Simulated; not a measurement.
# What other settings do to the phonons of PbC (model cell, started as wurtzite)

Wanted: the effect of changed and faulty phonon settings on PbC (model cell, started as wurtzite).

Calculated with an electronic-structure code; DFT PBEsol, scalar-relativistic, plane waves, PAW.

The structure was built from a prototype and need not be the compound's stable phase.

**1. Starting point**

Symmetry: P6_3mc, No. 186, hexagonal system. The conventional cell has a = 3.720 Å, b = 3.720 Å, c = 6.096 Å, α = 90.00°, β = 90.00°, γ = 120.00°. Nearest to Pb lie 4 C at 2.28 to 2.29 Å. Nearest to C lie 4 Pb at 2.28 to 2.29 Å. Farther neighbours are not listed.

Coordinates:

```cif
data_structure
_symmetry_space_group_name_H-M 'P 1'
_symmetry_Int_Tables_number 1
_cell_length_a 3.7201
_cell_length_b 3.7201
_cell_length_c 6.0962
_cell_angle_alpha 90.000
_cell_angle_beta 90.000
_cell_angle_gamma 120.000
_cell_volume 73.06
loop_
_atom_site_label
_atom_site_type_symbol
_atom_site_fract_x
_atom_site_fract_y
_atom_site_fract_z
_atom_site_occupancy
Pb1 Pb 0.33333 0.66667 0.99971 1
Pb2 Pb 0.66667 0.33333 0.49971 1
C3 C 0.33333 0.66667 0.37529 1
C4 C 0.66667 0.33333 0.87529 1
```

**2. Linear response at the zone centre**

The cell comes from relaxations at this level that are not shown. The zone centre comes first: it holds the modes that light can see, as far as symmetry allows. No field response is asked, since the mesh shows no gap.

Contents of input.yaml:

```yaml
crystal:
  lattice:
    - [3.7200962643, 0.0, 0.0]
    - [-1.8600481321, 3.2216978694, 0.0]
    - [0.0, 0.0, 6.096187672]
  atoms:
    - { symbol: Pb, position: [0.3333333333, 0.6666666667, -0.000285773] }
    - { symbol: Pb, position: [0.6666666667, 0.3333333333, 0.499714227] }
    - { symbol: C, position: [0.3333333333, 0.6666666667, 0.375285773] }
    - { symbol: C, position: [0.6666666667, 0.3333333333, 0.875285773] }
kpoints:
  mp_grid: { grid: [12, 12, 6] }
hamiltonian:
  xc: pbesol
scf:
  occupations: { method: methfessel_paxton, width: 0.15 }
output:
  eigenvalues: true
phonons:
  method: dfpt
```

Launch:

```
> dft run input.yaml --threads 4 --pin off --max-ram 7168MiB --backend cpu --events-out ev --progress --plain --runs-dir out
```

Numbers of over 12 decimals in the logs are rounded to 6 here.

Output:

```text
Engine: dft, aarch64-unknown-linux-gnu
Pseudopotentials: kind: paw
Pseudopotential: Pb, paw, valence charge 14, recommended cutoff 420 eV (normal), Pb.paw
Pseudopotential: C, paw, valence charge 4, recommended cutoff 420 eV (normal), C.paw
Functional definition: PBEsol
  exchange = pbesol_x
  correlation = pbesol_c
Crystal: 4 atoms, lattice volume = 73.063 Å³
Basis set: ecut = 420 eV, 1401 PW (Γ), exchange–correlation on 50×50×96 points (8 copies of the dense FFT grid, shifted against one another)
Bands: 22, of which v1, the nominal top of the filled ones, is band 18 counted from 1 (17 counted from 0)
Symmetry: 12 space group operations
k-points: 242 of 864 (irreducible under 2 space group operations, time reversal used)
Non-local potential: Pb, projectors of the file, l = 0: 2, l = 1: 2, l = 2: 2, l = 3: 2
Non-local potential: C, projectors of the file, l = 0: 2, l = 1: 2, l = 2: 1
PAW form: soft (Blöchl's): semilocal exchange-correlation on the pseudo side does not see the compensation charge
PAW frozen core: Pb, regenerated for the run's functional, and the local potential with it (the file was generated under x = pbe(κ = 0.804, μ = 0.219515), c = pbe(β = 0.066725))
PAW frozen core: C, regenerated for the run's functional, and the local potential with it (the file was generated under x = pbe(κ = 0.804, μ = 0.219515), c = pbe(β = 0.066725))
PAW one-centre angular grid: Pb, 590 points (default); XC on 64 Gauss nodes
PAW one-centre angular grid: C, 110 points (default); XC on 64 Gauss nodes
Initial density: superposition of atomic densities (neutral atoms: chi_scale 0, normalization atom), corrected by the library's trained network
Initial wavefunctions: pseudopotential atomic-orbital guess
Functional: x = pbesol(κ = 0.804, μ = 0.123457), c = pbesol(β = 0.046)
SCF iter   1: F=—  HF=-23997.413914 eV  |F-HF|=—  |Δ(HF+E_count)|=         —  Δρ=8.76e-3  dr2=7.28e-2  ethr=1.77e-3  ⟨swp⟩=6.0  Hψ=26738  notcnv=0
preconditioner: auto → Resta (q_TF=auto, 2.425 Å⁻¹)  ε∞=4.0  [insulator: Δε(μ)=0.166 eV  Ē_g=15.006 eV  σ=0.150 eV  W_gap=0.54  n_scr=22 (ndim 8)  ℏωp=26.1 eV  f_vac=0.008  D(μ)=0.08/eV (n_scr^D=0)  ε∞_Penn≈4.0]
SCF iter   2: F=—  HF=-23997.393649 eV  |F-HF|=—  |Δ(HF+E_count)|=   2.03e-2  S|Δr|=    0.00e0  Δρ=2.03e-3  dr2=2.86e-3  ethr=2.02e-4  ⟨swp⟩=2.0  Hψ=8278  notcnv=0
SCF iter   3: F=—  HF=-23997.393255 eV  |F-HF|=—  |Δ(HF+E_count)|=   3.94e-4  S|Δr|=    0.00e0  Δρ=8.37e-4  dr2=5.25e-4  ethr=7.93e-6  ⟨swp⟩=3.0  Hψ=10032  notcnv=0
SCF iter   4: F=—  HF=-23997.393305 eV  |F-HF|=—  |Δ(HF+E_count)|=   4.97e-5  S|Δr|=    0.00e0  Δρ=2.33e-4  dr2=3.93e-5  ethr=1.46e-6  ⟨swp⟩=2.6  Hψ=9858  notcnv=0
SCF iter   5: F=—  HF=-23997.393322 eV  |F-HF|=—  |Δ(HF+E_count)|=   1.77e-5  S|Δr|=    0.00e0  Δρ=3.56e-5  dr2=9.56e-7  ethr=1.09e-7  ⟨swp⟩=3.0  Hψ=9585  notcnv=0
SCF iter   6: F=—  HF=-23997.393323 eV  |F-HF|=—  |Δ(HF+E_count)|=   2.80e-7  S|Δr|=    0.00e0  Δρ=7.17e-6  dr2=3.05e-8  ethr=2.66e-9  ⟨swp⟩=2.8  Hψ=10673  notcnv=0
SCF iter   7: F=—  HF=-23997.393323 eV  |F-HF|=—  |Δ(HF+E_count)|=   3.22e-8  S|Δr|=    0.00e0  Δρ=1.14e-6  dr2=1.23e-9  ethr=8.48e-11  ⟨swp⟩=3.0  Hψ=10359  notcnv=0
SCF iter   8: F=—  HF=-23997.393323 eV  |F-HF|=—  |Δ(HF+E_count)|=   2.25e-9  S|Δr|=    0.00e0  Δρ=2.99e-7  dr2=7.31e-11  ethr=3.42e-12  ⟨swp⟩=2.0  Hψ=7261  notcnv=0
SCF iter   9: F=-23997.393323 eV  HF=-23997.393323 eV  |F-HF|=0.00e0  |Δ(HF+E_count)|=  2.55e-11  S|Δr|=    0.00e0  Δρ=5.96e-8  dr2=2.24e-12  ethr=1.00e-12  ⟨swp⟩=9.2  Hψ=33153  notcnv=0
SCF 1 converged in 9 iterations: F = -23997.393323 eV  dr2 = 2.24e-12
  greatest PAW one-centre occupation: 0.978 electrons in one spin orbital (limit 2), on the Pb atom at site 1 (counted from 0), in its partial waves of l = 2
DFPT response loops at Γ: preconditioner auto → Kerker (q_TF=auto, 2.425 Å⁻¹) (partly filled bands, converged f_vac=0.009); β = 1.00, the filter's whole step (`scf.mixing.beta` (0.50) is not read by the response loops under this deck's `scf.mixing.preconditioner`; to damp them name `kerker` or `kerker_dos`, under which they read `scf.mixing.beta`, and type it under 1.00, their step now; both keys bind the ground state too); Broyden in place of MSR1
SCF converged after 9 iterations
Stability not checked: this state was not tested for a lower state beside it, because cold or Methfessel-Paxton smearing, or corrected tetrahedra, fill the levels in a way that the test cannot read (fill_not_monotonic; see scf.lower_state_search)
Free energy (F): -23997.393323 eV
Harris-Foulkes:  -23997.393323 eV  (|F-HF|=0.00e0)
Internal energy: -23997.393646 eV  (E = F + TS)
E sigma→0 (E₀):  -23997.393404 eV
Entropy (-TS):   0.000324 eV (0.081 meV/atom)
Fermi energy:    10.554762 eV
Step filling:    the computed levels leave a gap of 0.0000 eV = 0.0 smearing widths at the electron count; against every level under it full and every level over it empty, smearing changes F+E_penalty+E_count by +0.099 meV and its σ→0 estimate by +0.018 meV
--- Per-component energies (eV) ---
  E_band       = -46.769537
  E_kinetic    = 753.577905
  E_local      = -2261.143207  (includes V_loc(G=0)·N_el)
  E_nonlocal   = 761.546983
  E_hartree    = 890.767939
  E_xc         = -527.336769
  E_vxc        = -377.171389  (∫ρ·V_xc dr)
  E_paw        = -20714.582385  (= ΣΔE_a)
  E_vpaw       = -705.115864  (= ΣTr[D̂ρ^β])
  E_aug_tail   = 0.000104  (compensation charges beyond the density's cutoff)
  E_ewald      = -2900.390651
  E_core_change = 0.166434  (= ΣΔE_core)
  E_smearing   = 0.000324  (= −TS)
  E_closure    = 0.000000  (closes the sum)
  Σ components = -23997.393323   (vs F -23997.393323, Δ=0.00e0)
--- Band table (eV; the first three rows and the last of 242) ---
  k-point 0: bands = [... 14 lower, 9.2799, 9.4931, 10.4424, 10.5535, 10.5535, 10.7916, 15.8862, 15.8862]
  k-point 1: bands = [... 14 lower, 9.3537, 9.3537, 10.4536, 10.4536, 10.8661, 10.9981, 15.6781, 15.9631]
  k-point 2: bands = [... 14 lower, 9.5627, 9.5627, 10.1941, 10.1941, 11.0813, 11.4500, 15.0960, 15.9413]
  k-point 241: bands = [... 14 lower, 6.9463, 6.9463, 8.4918, 8.4918, 12.8214, 12.8214, 15.0744, 15.0744]
--- Phonons (Γ-DFPT): 4 representative perturbations + reference, on 242 of 864 k-points (Σ response iterations 12) ---
  k mesh reduced under 2 symmetry operations, with k and −k counted as one. Each operation leaves every solved perturbation unchanged. A smaller set is not used because it would not reduce the number of displacements times k-points to solve
  ASR residual: 1.824e-5 → 0.000e0 eV/Å²; symmetrization residual: 3.874e-6 eV/Å²
  ASR residual per site (eV/Å²): 1.82e-5 1.82e-5 1.74e-5 1.74e-5
  Γ frequencies (cm⁻¹): 0.00 0.00 0.00 60.07 60.07 162.40 467.86 478.71 478.71 484.29 484.29 546.31
  non-analytic LO–TO correction: not included (Born effective charges unavailable; polar crystals: no LO–TO splitting at Γ)
```

Run time: 2.6 min. Hardware: 4 threads of Arm Neoverse N1, shared host; peak memory 1.4 GiB.

Numbers from this step:

```
volume per atom                                         : 18.27 Å³
gap on the k-mesh                                       : 0 eV
sum-rule residual before enforcement                    : 1.82e-5 eV/Å²
point group                                             : 6mm
highest optical mode at the zone centre (no LO-TO term) : 546.3 cm⁻¹
lowest optical zone-centre mode                         : 60.07 cm⁻¹
```

Patterns of degenerate modes are one choice out of their space. Modes at Γ, with each element's share of the kinetic energy:

| mode | frequency (cm⁻¹) | symmetry | Pb % | C % |
| --- | --- | --- | --- | --- |
| 1 | 0.0 | acoustic | 95 | 5 |
| 2 | 0.0 | acoustic | 95 | 5 |
| 3 | 0.0 | acoustic | 95 | 5 |
| 4 | 60.1 | E2 | 96 | 4 |
| 5 | 60.1 | E2 | 96 | 4 |
| 6 | 162.4 | B1 | 100 | 0 |
| 7 | 467.9 | A1 | 5 | 95 |
| 8 | 478.7 | E2 | 4 | 96 |
| 9 | 478.7 | E2 | 4 | 96 |
| 10 | 484.3 | E1 | 5 | 95 |
| 11 | 484.3 | E1 | 5 | 95 |
| 12 | 546.3 | B1 | 0 | 100 |

Displacements in mode 5 (60.1 cm⁻¹), the largest set to 1:
```
Pb1 -1.00  0.00  0.00
Pb2  1.00  0.00  0.00
C3   0.88  0.00  0.00
C4  -0.88  0.00  0.00
```

Displacements in mode 6 (162.4 cm⁻¹), the largest set to 1:
```
Pb1  0.00  0.00 -1.00
Pb2  0.00  0.00  1.00
C3   0.00  0.00 -0.13
C4   0.00  0.00  0.13
```

Before it was imposed, the acoustic sum rule was missed by 1.8e-5 eV/Å². Small misses are needed for a sound result but don't prove that mesh and cutoff are converged. The lowest optical mode is real, 60.1 cm⁻¹.

**3. Phonons on a q mesh**

The mesh has a single point along some directions, so zone-edge points there are not solved. Linear response on a 2×2×1 q mesh gives force constants as far as a supercell of that size would.

input.yaml, as its differences from that of step 2:

```diff
@@ -20 +20,9 @@
   method: dfpt
+  qmesh: [2, 2, 1]
+  temperatures: { t_max: 1000, t_step: 50 }
+  qpath:
+    path:
+      - [[0.0, 0.0, 0.0], [0.5, 0.0, 0.0], [0.33333333, 0.33333333, 0.0], [0.0, 0.0, 0.0], [0.0, 0.0, 0.5], [0.5, 0.0, 0.5], [0.33333333, 0.33333333, 0.5], [0.0, 0.0, 0.5]]
+      - [[0.5, 0.0, 0.5], [0.5, 0.0, 0.0]]
+      - [[0.33333333, 0.33333333, 0.5], [0.33333333, 0.33333333, 0.0]]
+    npoints: 10
```

Output:

```text
[...]
Crystal: 4 atoms, lattice volume = 73.063 Å³
Basis set: ecut = 420 eV, 1401 PW (Γ), exchange–correlation on 50×50×96 points (8 copies of the dense FFT grid, shifted against one another)
Bands: 22, of which v1, the nominal top of the filled ones, is band 18 counted from 1 (17 counted from 0)
Symmetry: 12 space group operations
k-points: 76 of 864 (time reversal used)
[...]
SCF iter   1: F=—  HF=-23997.414113 eV  |F-HF|=—  |Δ(HF+E_count)|=         —  Δρ=8.76e-3  dr2=7.28e-2  ethr=1.77e-3  ⟨swp⟩=6.0  Hψ=8459  notcnv=0
[...]
SCF iter   9: F=-23997.393323 eV  HF=-23997.393323 eV  |F-HF|=0.00e0  |Δ(HF+E_count)|=  5.46e-11  S|Δr|=    0.00e0  Δρ=5.77e-8  dr2=1.99e-12  ethr=1.00e-12  ⟨swp⟩=9.0  Hψ=10270  notcnv=0
SCF 1 converged in 9 iterations: F = -23997.393323 eV  dr2 = 1.99e-12
[...]
NSCF: frozen V_eff on 76 k-points
[...]
DFPT response loops at q = (0, 0, 0) (fractional): preconditioner auto → Kerker (q_TF=auto, 2.425 Å⁻¹) (partly filled bands, converged f_vac=0.009); β = 1.00, the filter's whole step (`scf.mixing.beta` (0.50) is not read by the response loops under this deck's `scf.mixing.preconditioner`; to damp them name `kerker` or `kerker_dos`, under which they read `scf.mixing.beta`, and type it under 1.00, their step now; both keys bind the ground state too); Broyden in place of MSR1
[...]
SCF converged after 9 iterations
[...]
Free energy (F): -23997.393323 eV
[...]
Internal energy: -23997.393646 eV  (E = F + TS)
E sigma→0 (E₀):  -23997.393404 eV
Entropy (-TS):   0.000324 eV (0.081 meV/atom)
Fermi energy:    10.554762 eV
[...]
--- Band table (eV; the first three rows and the last of 76) ---
  k-point 0: bands = [... 14 lower, 9.2799, 9.4931, 10.4424, 10.5535, 10.5535, 10.7916, 15.8862, 15.8862]
  k-point 1: bands = [... 14 lower, 9.3537, 9.3537, 10.4536, 10.4536, 10.8661, 10.9981, 15.6781, 15.9631]
  k-point 2: bands = [... 14 lower, 9.5627, 9.5627, 10.1941, 10.1941, 11.0813, 11.4500, 15.0960, 15.9413]
  k-point 75: bands = [... 14 lower, 6.3145, 6.3145, 8.7003, 8.7003, 12.8009, 12.8009, 15.3644, 15.3644]
--- Phonons (Γ-DFPT): 4 representative perturbations + reference (Σ response iterations 12) ---
  ASR residual: 2.294e-5 → 0.000e0 eV/Å²; symmetrization residual: 3.062e-6 eV/Å²
  ASR residual per site (eV/Å²): 2.29e-5 2.29e-5 1.69e-5 1.69e-5
[...]
--- Phonons (arbitrary-q DFPT): 2 irreducible q on the 2×2×1 mesh ---
  q = [0.0000, 0.0000, 0.0000] (star 1, of the zone-centre solve; hermiticity 4.16e-7, symmetrization 3.03e-11): -0.00 -0.00 0.00 60.07 60.07 162.40 467.86 478.71 478.71 484.29 484.29 546.31
  q = [0.0000, -0.5000, 0.0000] (star 3, 6 solved perturbations on 242 of 864 k-point pairs; hermiticity 2.15e-7, symmetrization 9.42e-11): 61.10 83.07 85.38 105.70 146.55 150.28 493.71 496.03 504.16 521.18 546.78 552.06
  sum rule: each row above includes the acoustic sum rule's correction from the zone centre's row sums; it moved no ω² by more than (0.62 cm⁻¹)²
  mesh force constants: q→R imaginary residual 1.35e-17; ASR residual 2.294e-5 → 0.000e0 eV/Å²; symmetrization residual 1.599e-14 eV/Å²
  interpolated dispersion: 93 rows × 12 modes
  density of states and harmonic sums: on the 20×20×10 q-mesh, interpolated from the force constants of a 2×2×1 supercell (no non-analytic term)
  largest difference from the sums on the solved wave vectors: F 1.52e-1 eV, S 2.17e-4 and C_V 6.46e-5 eV/K
  zero-point energy: 0.227051 eV/cell   skipped modes (ω ≤ 0): 3   left out of the sums: 6.25e-5 of the cell's modes: C_V's classical limit lies that fraction below 3 k_B per atom; for a crystal, a wire or a layer, F and S can be off by more, and a phonons.interpolated_qmesh denser along its periods is the remedy for the sampling
```

Run time: 4.1 min. Hardware: 4 threads; peak memory 1.2 GiB.

Numbers from this step:

```yaml
sum_rule_residual_before_enforcement: 2.29e-5 eV/Å²
lowest_mode_on_the_q_mesh_acoustic_modes_at_gamma_apart: 60.07 cm⁻¹
highest_frequency_at_a_solved_wavevector_no_lo_to_term_at_gamma: 552.1 cm⁻¹
```

Frequencies (cm⁻¹) solved at each irreducible wavevector; negative means imaginary. Frequencies by wavevector, by row:

```
q in reciprocal lattice units  star  mode 1  mode 2  mode 3  mode 4  mode 10  mode 11  mode 12
                        0 0 0     1       0       0       0    60.1    484.3    484.3    546.3
                     0 -0.5 0     3    61.1    83.1    85.4   105.7    521.2    546.8    552.1
```

Symmetry leaves 2 wavevectors to solve. The lowest mode among them, the acoustic zeros apart, lies at Γ and is real, 60.1 cm⁻¹.

**4. Test: finite displacements in the unit cell alone**

The change under test: finite displacements in the unit cell alone. Against the base run the input also has a cap on SCF iterations.

input.yaml, the sections that differ from step 3:

```yaml
scf:
  occupations: { method: methfessel_paxton, width: 0.15 }
  max_iter: 60
phonons:
  method: fd
# crystal, kpoints, hamiltonian, output: as in step 3
```

Output:

```text
Error: invalid value for `phonons.supercell`: required by the finite-displacement method on a deck with neither qmesh nor qpoints — the diagonal repeat sets the real-space truncation of the force constants; set supercell: [n1, n2, n3], or qmesh: [n1, n2, n3] to solve the wavevectors of that mesh each in its own smallest supercell, or method: dfpt for the supercell-free response
```

Elapsed: 0.02 s, on 4 threads; peak memory 0.15 GiB.

The program refused the input before any cycle.

The program's message: “Error: invalid value for `phonons.supercell`: required by the finite-displacement method on a deck with neither qmesh nor qpoints — the diagonal repeat sets the real-space truncation of the force cons …”

The fault put into the input: finite displacements without a supercell.

**5. Test: Gaussian smearing 0.01 eV**

The change under test: Gaussian smearing 0.01 eV. Smearing changes how the states near the Fermi level or the gap screen a displacement.

input.yaml, the sections that differ from step 4:

```yaml
scf:
  occupations: { method: gaussian, width: 0.01 }
phonons:
  method: dfpt
  qmesh: [2, 2, 1]
  temperatures: { t_max: 1000, t_step: 50 }
  qpath:
    path:
      - [[0.0, 0.0, 0.0], [0.5, 0.0, 0.0], [0.33333333, 0.33333333, 0.0], [0.0, 0.0, 0.0], [0.0, 0.0, 0.5], [0.5, 0.0, 0.5], [0.33333333, 0.33333333, 0.5], [0.0, 0.0, 0.5]]
      - [[0.5, 0.0, 0.5], [0.5, 0.0, 0.0]]
      - [[0.33333333, 0.33333333, 0.5], [0.33333333, 0.33333333, 0.0]]
    npoints: 10
# crystal, kpoints, hamiltonian, output: as in step 4
```

Output:

```text
[...]
Crystal: 4 atoms, lattice volume = 73.063 Å³
Basis set: ecut = 420 eV, 1401 PW (Γ), exchange–correlation on 50×50×96 points (8 copies of the dense FFT grid, shifted against one another)
Bands: 22, of which v1, the nominal top of the filled ones, is band 18 counted from 1 (17 counted from 0)
Symmetry: 12 space group operations
k-points: 76 of 864 (time reversal used)
[...]
SCF iter   1: F=—  HF=-23997.414265 eV  |F-HF|=—  |Δ(HF+E_count)|=         —  Δρ=8.77e-3  dr2=7.29e-2  ethr=1.77e-3  ⟨swp⟩=6.8  Hψ=8778  notcnv=0
[...]
SCF iter  10: F=-23997.393435 eV  HF=-23997.393435 eV  |F-HF|=0.00e0  |Δ(HF+E_count)|=  1.09e-11  Δρ=7.19e-8  dr2=5.44e-12  ethr=1.00e-12  ⟨swp⟩=8.1  Hψ=9731  notcnv=0
SCF 1 converged in 10 iterations: F = -23997.393435 eV  dr2 = 5.44e-12
[...]
SCF converged after 10 iterations
Free energy (F): -23997.393435 eV
[...]
Internal energy: -23997.393422 eV  (E = F + TS)
E sigma→0 (E₀):  -23997.393428 eV
Entropy (-TS):   -0.000013 eV (-0.003 meV/atom)
Fermi energy:    10.553552 eV
[...]
--- Band table (eV; the first three rows and the last of 76) ---
  k-point 0: bands = [... 14 lower, 9.2799, 9.4931, 10.4423, 10.5536, 10.5536, 10.7916, 15.8862, 15.8862]
  k-point 1: bands = [... 14 lower, 9.3537, 9.3537, 10.4537, 10.4537, 10.8661, 10.9980, 15.6780, 15.9631]
  k-point 2: bands = [... 14 lower, 9.5627, 9.5627, 10.1941, 10.1941, 11.0813, 11.4500, 15.0959, 15.9412]
  k-point 75: bands = [... 14 lower, 6.3145, 6.3145, 8.7002, 8.7002, 12.8008, 12.8008, 15.3644, 15.3644]
[...]
ASR residual: 1.896e-5 → 0.000e0 eV/Å²; symmetrization residual: 3.165e-6 eV/Å²
  ASR residual per site (eV/Å²): 1.90e-5 1.90e-5 6.69e-6 6.69e-6
[...]
--- Phonons (arbitrary-q DFPT): 2 irreducible q on the 2×2×1 mesh ---
[...]
interpolated dispersion: 93 rows × 12 modes
[...]
```

It took 4 min on 4 threads; peak memory 1.2 GiB; 13 min of CPU time.

Numbers from this step:

```yaml
sum_rule_residual_before_enforcement: 1.90e-5 eV/Å²
lowest_optical_zone_centre_mode: 59.9 cm⁻¹
lowest_mode_on_the_q_mesh_acoustic_modes_at_gamma_apart: 59.9 cm⁻¹
highest_frequency_at_a_solved_wavevector_no_lo_to_term_at_gamma: 552.0 cm⁻¹
```

Frequencies (cm⁻¹) solved at each irreducible wavevector; negative means imaginary. Frequencies by wavevector, by row:

```csv
q in reciprocal lattice units,star,mode 1,mode 2,mode 3,mode 4,mode 10,mode 11,mode 12
0 0 0,1,0,0,0,59.9,484.4,484.4,546.3
0 -0.5 0,3,61.1,83,85.4,105.7,521.2,546.7,552
```

Patterns of degenerate modes are one choice out of their space. Modes at Γ, with each element's share of the kinetic energy:

```
mode  frequency (cm⁻¹)  symmetry  Pb %  C %
   1               0.0  acoustic    95    5
   2               0.0  acoustic    95    5
   3               0.0  acoustic    95    5
   4              59.9        E2    96    4
   5              59.9        E2    96    4
   6             162.4        B1   100    0
   7             468.0        A1     5   95
   8             474.2        E2     4   96
   9             474.2        E2     4   96
  10             484.4        E1     5   95
  11             484.4        E1     5   95
  12             546.3        B1     0  100
```

With Gaussian smearing 0.01 eV the modes on the same q mesh, paired by rank, move by up to 4.5 cm⁻¹.

(Part 1 of 2 ends here.)

[Logs are printed without paths, hosts, clocks, repeated set-up lines and the standing remarks that a program may print on its own settings, such as how far it seeks lower states.]

[Hosts, paths, dates, database ids (printed as entryN), source tags and the programs' standing remarks are cut or masked in the printed files.]
